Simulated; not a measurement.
# What other settings do to the phonons of W2N monolayer

Which inputs matter for the phonons of W2N monolayer, and which break the run?

Program: an electronic-structure code. Level of theory: DFT PBEsol, scalar-relativistic, plane waves, PAW. Results are calculated unless marked as measured.

Most raw output is cut from this account.

## 1. The starting structure

The cell holds 3 atoms: 1 N and 2 W. Cell: a = 2.757 Å, b = 2.757 Å, c = 28.600 Å, α = 90.0°, β = 90.0°, γ = 120.0°. Vacuum lies along c.

## 2. Modes at Γ

The cell comes from relaxations at this level that are not shown. The zone centre comes first: it holds the modes that light can see, as far as symmetry allows. No field response is asked, since the mesh shows no gap.

input.yaml reads:

```yaml
crystal:
  lattice:
    - [2.7572366177, 0.0, 0.0]
    - [-1.3786183089, 2.3878369552, 0.0]
    - [0.0, 0.0, 28.6]
  atoms:
    - { symbol: "N", position: [0.0, 0.0, 0.3496503497] }
    - { symbol: W, position: [0.3333333333, 0.6666666667, 0.3999103818] }
    - { symbol: W, position: [0.6666666667, 0.3333333333, 0.2993903176] }
  periodic: [true, true, false]
kpoints:
  mp_grid: { grid: [18, 18, 1] }
hamiltonian:
  xc: pbesol
scf:
  occupations: { method: methfessel_paxton, width: 0.15 }
output:
  eigenvalues: true
phonons:
  method: dfpt
```

Command:

```
$ dft run input.yaml --threads 8 --pin off --max-ram 14336MiB --backend cpu --events-out ev --progress --plain --runs-dir out
```

Wall time 42 s (8 threads of Arm Neoverse V2, shared host); peak memory 1.4 GiB.

This step gave:

- gap on the k-mesh: 0 eV
- sum-rule residual before enforcement: 8.05e-5 eV/Å²
- point group: -3m
- area per atom: 2.195 Å²
- highest optical mode at the zone centre (no LO-TO term): 609.2 cm⁻¹
- lowest optical zone-centre mode: 93.98 cm⁻¹

Patterns of degenerate modes are one choice out of their space. Modes at Γ, with each element's share of the kinetic energy:

| mode | frequency (cm⁻¹) | symmetry | N % | W % |
| --- | --- | --- | --- | --- |
| 1 | 0.0 | acoustic | 4 | 96 |
| 2 | 0.0 | acoustic | 4 | 96 |
| 3 | 0.0 | acoustic | 4 | 96 |
| 4 | 94.0 | Eg | 0 | 100 |
| 5 | 94.0 | Eg | 0 | 100 |
| 6 | 146.8 | A1g | 0 | 100 |
| 7 | 332.2 | Eu | 96 | 4 |
| 8 | 332.2 | Eu | 96 | 4 |
| 9 | 609.2 | A2u | 96 | 4 |

Displacements in mode 4 (94.0 cm⁻¹), the largest set to 1:
```
N1   0.00  0.00  0.00
W2   0.00  1.00  0.00
W3   0.00 -1.00  0.00
```

Displacements in mode 9 (609.2 cm⁻¹), the largest set to 1:
```
N1   0.00  0.00  1.00
W2   0.00  0.00 -0.04
W3   0.00  0.00 -0.04
```

Before it was imposed, the acoustic sum rule was missed by 8.0e-5 eV/Å². Small misses are needed for a sound result but don't prove that mesh and cutoff are converged. The lowest optical mode is real, 94.0 cm⁻¹.

## 3. Response at finite wavevector

Stability and thermal properties need the whole zone. Linear response on a 6×6×1 q mesh gives force constants as far as a supercell of that size would.

Changes to input.yaml since step 2:

```diff
@@ -20 +20,10 @@
   method: dfpt
+  qmesh: [6, 6, 1]
+  temperatures: { t_max: 1000, t_step: 50 }
+  qpath:
+    path:
+      - [0.0, 0.0, 0.0]
+      - [0.5, 0.0, 0.0]
+      - [0.33333333, 0.33333333, 0.0]
+      - [0.0, 0.0, 0.0]
+    npoints: 10
```

It took 8.2 min on 8 threads; peak memory 2.7 GiB.

Numbers from this step:

```yaml
sum_rule_residual_before_enforcement: 4.88e-5 eV/Å²
lowest_frequency_on_the_path: -80.48 cm⁻¹
highest_frequency_on_the_path_or_at_a_solved_wavevector: 609.2 cm⁻¹
lowest_mode_on_the_q_mesh_acoustic_modes_at_gamma_apart: -80.48 cm⁻¹
```

Frequencies (cm⁻¹) solved at each irreducible wavevector; negative means imaginary. Frequencies by wavevector, by row:

```csv
q in reciprocal lattice units,star,mode 1,mode 2,mode 3,mode 4,mode 5,mode 6,mode 7,mode 8,mode 9
0 0 0,1,0,0,0,94,94,146.8,332.2,332.2,609.2
0 0.1667 0,6,42,67.9,80.5,88,119.2,145.9,305.9,346.9,592.2
0 0.3333 0,6,49,104.6,118.1,122,165,180.5,354.2,486.6,569.5
0 -0.5 0,3,-80.5,136.2,142.9,165.5,185.7,207.4,393.3,504.8,585.7
0.1667 0.1667 0,6,77.2,78,88.6,117.7,155.4,170.2,347.3,436.2,594.7
0.1667 0.3333 0,12,-60.5,119.3,141.3,147.7,177.1,196.8,402,503,563.8
0.3333 0.3333 0,2,88.4,88.4,166.3,167.4,167.4,194.8,492,492,560.6
```

Symmetry leaves 7 wavevectors to solve. The lowest mode among them, the acoustic zeros apart, lies at q = (0, -0.5, 0) and is imaginary, 80.5i cm⁻¹, so the energy falls along it.

## 4. Test: the unrelaxed cell

The change under test: the unrelaxed cell. Away from rest the second derivatives are not those of a minimum. Against the base run the input also has a 2×2×1 q mesh and a cap on SCF iterations.

The program solves this slab on a cell height of its own, 28.6 Å, in place of the one typed.

input.yaml reads:

```yaml
crystal:
  lattice:
    - [2.9, 0.0, 0.0]
    - [-1.45, 2.51147, 0.0]
    - [0.0, 0.0, 20.0]
  atoms:
    - { symbol: "N", position: [0.0, 0.0, 0.5] }
    - { symbol: W, position: [0.333333, 0.666667, 0.56] }
    - { symbol: W, position: [0.666667, 0.333333, 0.44] }
  periodic: [true, true, false]
kpoints:
  mp_grid: { grid: [18, 18, 1] }
hamiltonian:
  xc: pbesol
scf:
  occupations: { method: methfessel_paxton, width: 0.15 }
  max_iter: 90
output:
  eigenvalues: true
phonons:
  method: dfpt
  qmesh: [2, 2, 1]
  temperatures: { t_max: 1000, t_step: 50 }
  qpath:
    path:
      - [0.0, 0.0, 0.0]
      - [0.5, 0.0, 0.0]
      - [0.33333333, 0.33333333, 0.0]
      - [0.0, 0.0, 0.0]
    npoints: 10
```

Run time: 60 s. Hardware: 8 threads; peak memory 1.4 GiB.

The run was cut off at the time limit after its SCF cycle had converged; no result of it is taken.

The program's message: “Warning: crystal.periodic: the lattice vector that does not repeat stood 0.000° off the slab's normal, 20.000 Å along it as the deck builds it. The run solves the slab on a vector along the normal, 28 …”

The fault put into the input: phonons at the unrelaxed input cell.

## 5. Test: response accuracy low

The change under test: response accuracy low. The key sets when the response loops end. Against the base run the input also has a 2×2×1 q mesh.

input.yaml reads:

```yaml
crystal:
  lattice:
    - [2.7572366177, 0.0, 0.0]
    - [-1.3786183089, 2.3878369552, 0.0]
    - [0.0, 0.0, 28.6]
  atoms:
    - { symbol: "N", position: [0.0, 0.0, 0.3496503497] }
    - { symbol: W, position: [0.3333333333, 0.6666666667, 0.3999103818] }
    - { symbol: W, position: [0.6666666667, 0.3333333333, 0.2993903176] }
  periodic: [true, true, false]
kpoints:
  mp_grid: { grid: [18, 18, 1] }
hamiltonian:
  xc: pbesol
scf:
  occupations: { method: methfessel_paxton, width: 0.15 }
output:
  eigenvalues: true
phonons:
  method: dfpt
  qmesh: [2, 2, 1]
  temperatures: { t_max: 1000, t_step: 50 }
  qpath:
    path:
      - [0.0, 0.0, 0.0]
      - [0.5, 0.0, 0.0]
      - [0.33333333, 0.33333333, 0.0]
      - [0.0, 0.0, 0.0]
    npoints: 10
  response_accuracy: low
```

Elapsed: 60 s, on 8 threads; peak memory 1.3 GiB.

The run was cut off at the time limit after its SCF cycle had converged; no result of it is taken.

The program's message: “Warning: render”

## 6. Test: cold smearing 0.2 eV

The change under test: cold smearing 0.2 eV. Smearing changes how the states near the Fermi level or the gap screen a displacement. Against the base run the input also has a 2×2×1 q mesh.

Changes to input.yaml since step 5:

```diff
@@ -15,3 +15,3 @@
 scf:
-  occupations: { method: methfessel_paxton, width: 0.15 }
+  occupations: { method: cold, width: 0.2 }
 output:
@@ -29,2 +29 @@
     npoints: 10
-  response_accuracy: low
```

It took 60 s on 8 threads; peak memory 1.3 GiB.

The run was cut off at the time limit after its SCF cycle had converged; no result of it is taken.

The program's message: “Warning: render”

## 7. Results

* highest optical mode at the zone centre (no LO-TO term), base: 609 cm⁻¹
* lowest optical zone-centre mode, base: 94.0 cm⁻¹

**Reading.** With the unrelaxed cell the run was stopped at its time limit after 60 s, which says nothing on the setting. With response accuracy low the run was stopped at its time limit after 60 s, which says nothing on the setting. With cold smearing 0.2 eV the run was stopped at its time limit after 60 s, which says nothing on the setting. The base run itself has imaginary modes: it ran to its end, but the structure is not a minimum. With no gap, or one that is small against the smearing, the frequencies hang on the k mesh and the smearing, most of all near Kohn anomalies. The phonon runs are without spin polarisation, although the cell has an odd electron count. In a sheet or slab the interpolated bending branch near Γ is rough, since the rotational sum rule isn't imposed. Spin-orbit coupling is left out, which can matter for the heavy elements here. A phonon run warned that its eigensolver left some bands unconverged in a pass. The starting cell was built on a prototype and not taken from a measurement. These are harmonic frequencies at zero temperature: anharmonic shifts, linewidths and thermal expansion are left out.

[Logs are printed without paths, hosts, clocks, repeated set-up lines and the standing remarks that a program may print on its own settings, such as how far it seeks lower states.]

[Hosts, paths, dates, database ids (printed as entryN), source tags and the programs' standing remarks are cut or masked in the printed files.]
